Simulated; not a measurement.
## Random fluorite-type alloy of CaF2 and CdF2 (96 atoms): cost and accuracy of settings

Aim: see how far forces, energy, pressure and gap of random fluorite-type alloy of CaF2 and CdF2 (96 atoms) move when the settings change, and what each change costs. A setting counts as converged where the r.m.s. difference of forces stays under 1 % of the r.m.s. force.

Method: Kohn-Sham DFT, PBE, PAW (set soft_2), plane waves.

## (1) The structure

The cell holds 96 atoms: 24 Cd, 64 F and 8 Ca. Its edges and angles: a = 10.816 Å, b = 10.816 Å, c = 10.816 Å, α = 90.0°, β = 90.0°, γ = 90.0°. It derives from CaF2 (fluorite-type) and CdF2, repeated 2×2×2. Fluorite-type CaF2, 2 x 2 x 2 conventional cells, 24 of 32 Ca sites given to Cd at random (x = 0.750), lattice by Vegard's rule (a = 5.408 Å); every coordinate displaced by a Gaussian of 0.09 Å.

What the set-up can't give: The host structure and its lattice constant were typed by rule, without a check against the phase diagram. The Brillouin zone is sampled at Γ only, in a cell whose shortest periodic width is 11 Å.

## (2) Plane-wave single point

The first run fixes the reference, at a cutoff of 420 eV.

Input file input.yaml:

```yaml
crystal:
  lattice:
    - [10.8164, 0.0, 0.0]
    - [0.0, 10.8164, 0.0]
    - [0.0, 0.0, 10.8164]
  atoms:
    - { symbol: Cd, position: [0.99781, 0.99575, 0.99431] }
    - { symbol: F, position: [0.12146, 0.12203, 0.12146] }
    - { symbol: F, position: [0.36886, 0.37628, 0.37203] }
    - { symbol: Cd, position: [0.991, 0.24028, 0.2387] }
    - { symbol: F, position: [0.14029, 0.37776, 0.38032] }
    - { symbol: F, position: [0.36467, 0.1243, 0.14684] }
    - { symbol: Ca, position: [0.25046, 0.00272, 0.24391] }
    - { symbol: F, position: [0.39051, 0.12813, 0.36239] }
    - { symbol: F, position: [0.12029, 0.38626, 0.12994] }
    - { symbol: Ca, position: [0.25603, 0.24724, 0.98734] }
    - { symbol: F, position: [0.36763, 0.3602, 0.12773] }
    - { symbol: F, position: [0.11476, 0.11483, 0.37955] }
    - { symbol: Cd, position: [0.00581, 0.01062, 0.50084] }
    - { symbol: F, position: [0.1319, 0.12792, 0.6275] }
    - { symbol: F, position: [0.36176, 0.36514, 0.88163] }
    - { symbol: Cd, position: [0.00693, 0.24076, 0.76368] }
    - { symbol: F, position: [0.11569, 0.36644, 0.87479] }
    - { symbol: F, position: [0.37134, 0.11469, 0.62486] }
    - { symbol: Ca, position: [0.24949, 0.01211, 0.75579] }
    - { symbol: F, position: [0.37979, 0.11983, 0.87975] }
    - { symbol: F, position: [0.13233, 0.37534, 0.62427] }
    - { symbol: Cd, position: [0.24364, 0.25468, 0.50406] }
    - { symbol: F, position: [0.36786, 0.37836, 0.62572] }
    - { symbol: F, position: [0.12787, 0.11566, 0.8875] }
    - { symbol: Cd, position: [0.99983, 0.50108, 0.99977] }
    - { symbol: F, position: [0.13432, 0.62657, 0.12432] }
    - { symbol: F, position: [0.36595, 0.87569, 0.38028] }
    - { symbol: Ca, position: [0.00977, 0.74145, 0.26116] }
    - { symbol: F, position: [0.12275, 0.87317, 0.35758] }
    - { symbol: F, position: [0.36541, 0.61158, 0.12313] }
    - { symbol: Cd, position: [0.24466, 0.50504, 0.24591] }
    - { symbol: F, position: [0.36748, 0.62881, 0.37721] }
    - { symbol: F, position: [0.12422, 0.8894, 0.11371] }
    - { symbol: Cd, position: [0.25775, 0.75701, 0.99985] }
    - { symbol: F, position: [0.36841, 0.86651, 0.11465] }
    - { symbol: F, position: [0.11481, 0.64805, 0.36892] }
    - { symbol: Cd, position: [0.00285, 0.49249, 0.49121] }
    - { symbol: F, position: [0.13212, 0.62356, 0.61962] }
    - { symbol: F, position: [0.37563, 0.85945, 0.88019] }
    - { symbol: Cd, position: [0.99786, 0.74318, 0.75961] }
    - { symbol: F, position: [0.13084, 0.87738, 0.86085] }
    - { symbol: F, position: [0.38587, 0.63726, 0.61777] }
    - { symbol: Cd, position: [0.24977, 0.50075, 0.74192] }
    - { symbol: F, position: [0.37553, 0.63617, 0.87016] }
    - { symbol: F, position: [0.13798, 0.88342, 0.62395] }
    - { symbol: Cd, position: [0.25379, 0.75576, 0.49458] }
    - { symbol: F, position: [0.37228, 0.88189, 0.63628] }
    - { symbol: F, position: [0.11463, 0.61298, 0.87494] }
    - { symbol: Cd, position: [0.49669, 0.00662, 0.99868] }
    - { symbol: F, position: [0.62034, 0.12589, 0.1276] }
    - { symbol: F, position: [0.87139, 0.39799, 0.36865] }
    - { symbol: Cd, position: [0.49964, 0.24054, 0.25281] }
    - { symbol: F, position: [0.62086, 0.36881, 0.37544] }
    - { symbol: F, position: [0.87636, 0.12554, 0.13099] }
    - { symbol: Cd, position: [0.74385, 0.99807, 0.24207] }
    - { symbol: F, position: [0.86017, 0.12213, 0.37716] }
    - { symbol: F, position: [0.63183, 0.37303, 0.12573] }
    - { symbol: Cd, position: [0.74971, 0.23647, 0.99845] }
    - { symbol: F, position: [0.87485, 0.36171, 0.11662] }
    - { symbol: F, position: [0.6123, 0.12312, 0.36809] }
    - { symbol: Cd, position: [0.49615, 0.9981, 0.50352] }
    - { symbol: F, position: [0.61595, 0.10329, 0.63744] }
    - { symbol: F, position: [0.87812, 0.3611, 0.89021] }
    - { symbol: Cd, position: [0.50778, 0.2395, 0.73407] }
    - { symbol: F, position: [0.63766, 0.36716, 0.87618] }
    - { symbol: F, position: [0.87736, 0.12511, 0.62401] }
    - { symbol: Cd, position: [0.747, 0.99729, 0.74833] }
    - { symbol: F, position: [0.87415, 0.13205, 0.87107] }
    - { symbol: F, position: [0.61036, 0.36488, 0.63059] }
    - { symbol: Ca, position: [0.74846, 0.26029, 0.4844] }
    - { symbol: F, position: [0.88721, 0.35919, 0.62495] }
    - { symbol: F, position: [0.62557, 0.12223, 0.86552] }
    - { symbol: Cd, position: [0.50325, 0.5006, 0.99201] }
    - { symbol: F, position: [0.62597, 0.60867, 0.14395] }
    - { symbol: F, position: [0.86585, 0.86129, 0.37675] }
    - { symbol: Ca, position: [0.50158, 0.74964, 0.24234] }
    - { symbol: F, position: [0.64171, 0.88366, 0.38461] }
    - { symbol: F, position: [0.86687, 0.62231, 0.13269] }
    [... 12 atom lines left out ...]
    - { symbol: Ca, position: [0.7595, 0.50502, 0.75306] }
    - { symbol: F, position: [0.8693, 0.62684, 0.88036] }
    - { symbol: F, position: [0.62566, 0.88564, 0.61242] }
    - { symbol: Cd, position: [0.75458, 0.7508, 0.49057] }
    - { symbol: F, position: [0.87035, 0.87527, 0.62238] }
    - { symbol: F, position: [0.62963, 0.61922, 0.87473] }
kpoints:
  mp_grid: { grid: [1, 1, 1] }
hamiltonian:
  xc: pbe
scf:
  occupations: { method: fermi_dirac, width: 0.05 }
output:
  forces: true
  stress: true
  populations: true
  dos:
    method: { smearing: { sigma: 0.15 } }
    de: 0.1
    projected: { site_lists: { Ca: [Ca], Cd: [Cd], F: [F] } }
  eigenvalues: true
  write_density: true
  write_potential: true
  volumetric_format: npy
  elf: true
```

Command:

```
dft run input.yaml --threads 4 --pin off --max-ram 8192MiB --backend cpu --events-out ev --progress --plain --runs-dir out
```

Numbers of over 12 decimals in the logs are rounded to 6 here.

Output:

```text
Engine: dft, aarch64-unknown-linux-gnu
Pseudopotentials: kind: paw
Pseudopotential: Cd, paw, valence charge 20, recommended cutoff 420 eV (normal), Cd.paw
Pseudopotential: F, paw, valence charge 7, recommended cutoff 420 eV (normal), F.paw
Pseudopotential: Ca, paw, valence charge 10, recommended cutoff 420 eV (normal), Ca.paw
[... 5 lines on functional and potentials left out ...]
Crystal: 96 atoms, lattice volume = 1265.459 Å³
Basis set: ecut = 420 eV, 24837 PW (Γ), exchange–correlation on 150×150×150 points (8 copies of the dense FFT grid, shifted against one another)
Bands: 605, of which v1, the nominal top of the filled ones, is band 504 counted from 1 (503 counted from 0)
Symmetry: 1 space group operations
Space group: P1 (ITA 1), of the structure as read, at distance tolerance 1.1e-4 Å
k-points: 1
[... 7 lines on functional and potentials left out ...]
Initial density: superposition of atomic densities (neutral atoms: chi_scale 0, normalization atom), corrected by the library's trained network
Initial wavefunctions: pseudopotential atomic-orbital guess
Functional: x = pbe(κ = 0.804, μ = 0.219515), c = pbe(β = 0.066725)
SCF iter   1: F=—  HF=-264441.154254 eV  |F-HF|=—  |Δ(HF+E_count)|=         —  Δρ=1.45e-3  dr2=2.45e-2  ethr=1.77e-3  ⟨swp⟩=5.0  Hψ=2046  notcnv=0  defer=94
preconditioner: auto → Resta (q_TF=auto, 2.627 Å⁻¹)  ε∞=4.5  [insulator: Δε(μ)=2.822 eV  Ē_g=15.755 eV  σ=0.050 eV  W_gap=1.00  n_scr=388 (ndim 8)  ℏωp=29.5 eV  f_vac=0.136  D(μ)=0.00/eV (n_scr^D=0)  ε∞_Penn≈4.5]
SCF iter   2: F=—  HF=-264441.159932 eV  |F-HF|=—  |Δ(HF+E_count)|=   5.68e-3  Δρ=6.76e-4  dr2=7.05e-3  ethr=2.43e-6  ⟨swp⟩=2.0  Hψ=1096  notcnv=0  defer=94
SCF iter   3: F=—  HF=-264441.161533 eV  |F-HF|=—  |Δ(HF+E_count)|=   1.60e-3  Δρ=3.09e-4  dr2=2.21e-3  ethr=7.00e-7  ⟨swp⟩=2.0  Hψ=706  notcnv=0  defer=94
SCF iter   4: F=—  HF=-264441.161207 eV  |F-HF|=—  |Δ(HF+E_count)|=   3.25e-4  Δρ=9.69e-5  dr2=1.75e-4  ethr=2.19e-7  ⟨swp⟩=2.0  Hψ=899  notcnv=0  defer=94
SCF iter   5: F=—  HF=-264441.161061 eV  |F-HF|=—  |Δ(HF+E_count)|=   1.46e-4  Δρ=6.01e-5  dr2=3.20e-5  ethr=1.74e-8  ⟨swp⟩=2.0  Hψ=903  notcnv=0  defer=94
SCF iter   6: F=—  HF=-264441.157004 eV  |F-HF|=—  |Δ(HF+E_count)|=   4.06e-3  Δρ=2.47e-5  dr2=5.94e-6  ethr=3.17e-9  ⟨swp⟩=2.0  Hψ=920  notcnv=0  defer=94
SCF iter   7: F=—  HF=-264441.157007 eV  |F-HF|=—  |Δ(HF+E_count)|=   2.57e-6  Δρ=8.61e-6  dr2=8.03e-7  ethr=5.89e-10  ⟨swp⟩=2.0  Hψ=903  notcnv=0  defer=94
SCF iter   8: F=—  HF=-264441.157008 eV  |F-HF|=—  |Δ(HF+E_count)|=   9.93e-7  Δρ=4.31e-6  dr2=1.71e-7  ethr=7.96e-11  ⟨swp⟩=2.0  Hψ=990  notcnv=0  defer=94
SCF iter   9: F=-264441.157008 eV  HF=-264441.157008 eV  |F-HF|=4.66e-9  |Δ(HF+E_count)|=   7.43e-8  Δρ=1.96e-6  dr2=3.18e-8  ethr=9.92e-12  ⟨swp⟩=15.0  Hψ=4377  notcnv=0
SCF 1 converged in 9 iterations: F = -264441.157008 eV  dr2 = 3.18e-8
  greatest PAW one-centre occupation: 1.001 electrons in one spin orbital (limit 2), on the Cd atom at site 78 (counted from 0), in its partial waves of l = 1
SCF converged after 9 iterations
Free energy (F): -264441.157008 eV
Harris-Foulkes:  -264441.157008 eV  (|F-HF|=4.66e-9)
Internal energy: -264441.157008 eV  (E = F + TS)
E sigma→0 (E₀):  -264441.157008 eV
Fermi energy:    7.899505 eV
--- Per-component energies (eV) ---
  E_band       = -13221.646400
  E_kinetic    = 27635.605642
  E_local      = -122244.381719  (includes V_loc(G=0)·N_el)
  E_nonlocal   = 6108.766062
  E_hartree    = 53182.353774
  E_xc         = -10446.911807
  E_vxc        = -13234.482552  (∫ρ·V_xc dr)
  E_paw        = -117791.852553  (= ΣΔE_a)
  E_vpaw       = -17851.981405  (= ΣTr[D̂ρ^β])
  E_aug_tail   = 0.132194  (compensation charges beyond the density's cutoff)
  E_ewald      = -100884.868601
  E_smearing   = -0.000000  (= −TS)
  E_closure    = 0.000000  (closes the sum)
  Σ components = -264441.157008   (vs F -264441.157008, Δ=0.00e0)
--- Forces (eV/Å), atoms counted from 1 ---
  atom   1  Cd    -0.06532848    -0.03517032     0.29603016
  atom   2  F      0.05319429     0.61421087     0.23387522
  atom   3  F      0.47893960     0.04950293     0.52849308
  atom   4  Cd     0.96896130     0.92182233     0.69224584
  atom   5  F     -1.11830389     0.03858479    -0.34798740
  atom   6  F      0.59774223    -0.11709333    -2.26842030
  atom   7  Ca    -0.87016353    -0.59204370     0.81826574
  atom   8  F     -1.90020523    -1.00375085     2.00699411
  atom   9  F     -0.19065678    -0.63825395    -0.16568768
  atom  10  Ca    -1.06336496    -0.07481638     2.16747596
  atom  11  F      0.46139040     0.41362639    -0.35510953
  atom  12  F      0.76584820     1.09690695    -0.79305609
  atom  13  Cd    -1.11940394    -1.62461552     0.55857472
  atom  14  F     -0.20031004     0.28847659     0.32993933
[...]
atom  95  F      0.54652715     0.09681362     0.67922994
  atom  96  F     -0.41036261     0.24146983    -0.03245443
  max |Σ_I F_I| component: 8.04e-5 eV/Å
--- Stress (GPa, compression-positive) ---
        7.949625       0.310038      -0.207989
        0.310038       7.885686      -0.672857
       -0.207989      -0.672857       7.602833
  P = ⅓ Tr σ = 7.8127 GPa (78.127 kbar)
--- Band table (eV) ---
  k-point 0: bands = ["-93.4449", "-93.2786", "-93.2249", "-93.0644", [... 589 levels ...], "17.3609", "17.4174", "17.4903", "17.5629", "17.6626", "17.7365", "17.7457", "17.7788", "17.8585", "17.8855", "17.8915", "17.9696"]
--- Löwdin populations: 96 sites ---
  site symbol       q [e]
     0     Cd     18.4451
     1      F      7.7367
     2      F      7.7239
[...]
95      F      7.7173
  spilling = 0.004944 (of n_electrons = 1008.000000)
```

Run time: 36 s. Hardware: 4 threads of Arm Neoverse V2, shared host; peak memory 2.1 GiB; 2.3 min of CPU time.

In the SCF lines HF is the Harris–Foulkes energy and dr2 the Hartree energy of the density residual, in eV; the loop may stop once dr2 is under the threshold and the program's other checks hold. Hψ counts applications of the Hamiltonian.

The run gave:

* free energy: -264441.1570 eV
* free energy per atom: -2754.5954 eV/atom
* SCF cycles: 9
* pressure: 7.813 GPa
* r.m.s. force component: 0.8569 eV/Å
* longest force: 4.401 eV/Å
* Fermi energy: 7.9 eV
* gap (highest filled to lowest empty level): 2.733 eV
* spilling of the projection: 0.004944

The r.m.s. force component of 0.86 eV/Å and the pressure of 7.8 GPa set the scale for the differences below.

## (3) Cutoff 600 eV

A higher cutoff tests whether the basis of the reference is converged. It goes from 420 to 600 eV.

input.yaml, the sections that differ from step 2:

```yaml
output:
  forces: true
  stress: true
  populations: true
  dos:
    method: { smearing: { sigma: 0.1 } }
    de: 0.1
    projected: { site_lists: { Ca: [Ca], Cd: [Cd], F: [F] } }
  eigenvalues: true
basis:
  ecutwfc: "600 eV"
# crystal, kpoints, hamiltonian, scf: as in step 2
```

Output:

```text
[...]
Crystal: 96 atoms, lattice volume = 1265.459 Å³
Basis set: ecut = 600 eV, 42211 PW (Γ), exchange–correlation on 180×180×180 points (8 copies of the dense FFT grid, shifted against one another)
Bands: 605, of which v1, the nominal top of the filled ones, is band 504 counted from 1 (503 counted from 0)
Symmetry: 1 space group operations
[...]
k-points: 1
[...]
SCF iter   1: F=—  HF=-264441.556590 eV  |F-HF|=—  |Δ(HF+E_count)|=         —  Δρ=1.82e-3  dr2=2.74e-2  ethr=1.77e-3  ⟨swp⟩=6.0  Hψ=2233  notcnv=0  defer=66
[...]
SCF iter   8: F=—  HF=-264441.563235 eV  |F-HF|=—  |Δ(HF+E_count)|=   9.59e-7  Δρ=4.04e-6  dr2=1.58e-7  ethr=6.95e-11  ⟨swp⟩=2.0  Hψ=990  notcnv=0  defer=87
SCF iter   9: F=-264441.563235 eV  HF=-264441.563235 eV  |F-HF|=1.75e-10  |Δ(HF+E_count)|=   8.14e-8  Δρ=1.87e-6  dr2=3.05e-8  ethr=9.92e-12  ⟨swp⟩=12.0  Hψ=2705  notcnv=0
SCF 1 converged in 9 iterations: F = -264441.563235 eV  dr2 = 3.05e-8
[...]
SCF converged after 9 iterations
Free energy (F): -264441.563235 eV
[...]
Internal energy: -264441.563235 eV  (E = F + TS)
E sigma→0 (E₀):  -264441.563235 eV
Fermi energy:    7.899420 eV
[...]
Σ components = -264441.563235   (vs F -264441.563235, Δ=0.00e0)
--- Forces (eV/Å), atoms counted from 1 ---
  atom   1  Cd    -0.06560695    -0.03412865     0.29575272
  atom   2  F      0.05313025     0.61392652     0.23380355
  atom   3  F      0.47991065     0.04912228     0.52811806
  atom   4  Cd     0.96895569     0.92139396     0.69298613
[...]
atom  96  F     -0.41064097     0.24123428    -0.03313696
  max |Σ_I F_I| component: 2.77e-5 eV/Å
--- Stress (GPa, compression-positive) ---
        7.943494       0.310318      -0.208021
        0.310318       7.880966      -0.673237
       -0.208021      -0.673237       7.597011
  P = ⅓ Tr σ = 7.8072 GPa (78.072 kbar)
--- Band table (eV) ---
[...]
--- Löwdin populations: 96 sites ---
  site symbol       q [e]
     0     Cd     18.4452
     1      F      7.7361
     2      F      7.7233
[...]
95      F      7.7167
  spilling = 0.004977 (of n_electrons = 1008.000000)
```

The job ended after 52 s (4 threads; peak memory 3.4 GiB).

Forces differ from the reference by 0.60 meV/Å r.m.s., 0.070 % of their size, well within a tolerance of 1 %; the energy by -4.2 meV/atom. It took 52 s and 9 cycles; the reference's time can't be set against it, since the two runs asked for unlike analyses.

## (4) R2SCAN+rVV10 (500 eV)

The model changes to r2SCAN+rVV10: the semilocal functional is swapped along with the treatment of dispersion, so the differences belong to both. Besides, the cutoff goes from 420 to 500 eV.

This step: Kohn-Sham DFT, r2SCAN+rVV10, PAW (set soft_2), plane waves.

input.yaml: that of step 3 with these lines changed.

```diff
@@ -10,3 +10,4 @@
 hamiltonian:
-  xc: pbe
+  xc: r2scan
+  dispersion: rvv10
 scf:
@@ -22,3 +23 @@
   eigenvalues: true
-basis:
-  ecutwfc: "600 eV"
```

Output:

```text
[...]
Crystal: 96 atoms, lattice volume = 1265.459 Å³
Basis set: ecut = 500 eV, 31967 PW (Γ), exchange–correlation on 360×360×360 points (64 copies of the dense FFT grid, shifted against one another)
Bands: 605, of which v1, the nominal top of the filled ones, is band 504 counted from 1 (503 counted from 0)
Symmetry: 1 space group operations
[...]
k-points: 1
[... 4 lines on functional and potentials left out ...]
rVV10 density: all electrons in the spheres
[...]
SCF iter   1: F=—  HF=-264848.459067 eV  |F-HF|=—  |Δ(HF+E_count)|=         —  Δρ=9.21e-3  dr2=8.56e-1  dr2_τ=2.38e0  ethr=1.77e-3  ⟨swp⟩=5.0  Hψ=2047  notcnv=0  defer=94
[...]
SCF iter   8: F=—  HF=-264849.886450 eV  |F-HF|=—  |Δ(HF+E_count)|=   6.10e-8  Δρ=4.56e-6  dr2=2.25e-7  dr2_τ=1.99e-8  ethr=1.72e-10  ⟨swp⟩=2.0  Hψ=920  notcnv=0  defer=96
SCF iter   9: F=-264849.886450 eV  HF=-264849.886450 eV  |F-HF|=3.06e-8  |Δ(HF+E_count)|=   1.20e-8  Δρ=2.68e-6  dr2=5.37e-8  dr2_τ=6.07e-9  ethr=9.92e-12  ⟨swp⟩=11.0  Hψ=2867  notcnv=0
SCF 1 converged in 9 iterations: F = -264849.886450 eV  dr2 = 5.37e-8
[...]
SCF converged after 9 iterations
Free energy (F): -264849.886450 eV
[...]
Internal energy: -264849.886450 eV  (E = F + TS)
E sigma→0 (E₀):  -264849.886450 eV
Fermi energy:    7.645950 eV
[...]
Σ components = -264849.886450   (vs F -264849.886450, Δ=0.00e0)
--- Forces (eV/Å), atoms counted from 1 ---
  atom   1  Cd    -0.02379647    -0.04999890     0.33032243
  atom   2  F     -0.04418150     0.62022516     0.22842417
  atom   3  F      0.44314808    -0.00028598     0.51483333
  atom   4  Cd     0.96215029     0.90744797     0.62835003
[...]
atom  96  F     -0.44793095     0.28555877     0.05654565
  max |Σ_I F_I| component: 3.26e-4 eV/Å
--- Stress (GPa, compression-positive) ---
        1.853160       0.308055      -0.209435
        0.308055       1.777126      -0.680758
       -0.209435      -0.680758       1.491666
  P = ⅓ Tr σ = 1.7073 GPa (17.073 kbar)
--- Band table (eV) ---
[...]
--- Löwdin populations: 96 sites ---
  site symbol       q [e]
     0     Cd     18.4061
     1      F      7.7556
     2      F      7.7454
[...]
95      F      7.7386
  spilling = 0.004639 (of n_electrons = 1008.000000)
```

Run time: 2.2 min. Hardware: 4 threads; peak memory 5 GiB; 8.5 min of CPU time.

Keys that differ from the reference: hamiltonian.dispersion = "rvv10" and hamiltonian.xc = "r2scan".

Forces differ from the reference by 44 meV/Å r.m.s., 5.2 % of their size; the pressure by -6.1 GPa and the gap by +0.54 eV. It took 2.2 min and 9 cycles; the reference's time can't be set against it, since the two runs asked for unlike analyses.

(Continued in part 2 of 3.)

[Logs are printed without paths, hosts, clocks, repeated set-up lines and the standing remarks that a program may print on its own settings, such as how far it seeks lower states.]

[Hosts, paths, dates, database ids (printed as entryN), source tags and the programs' standing remarks are cut or masked in the printed files.]
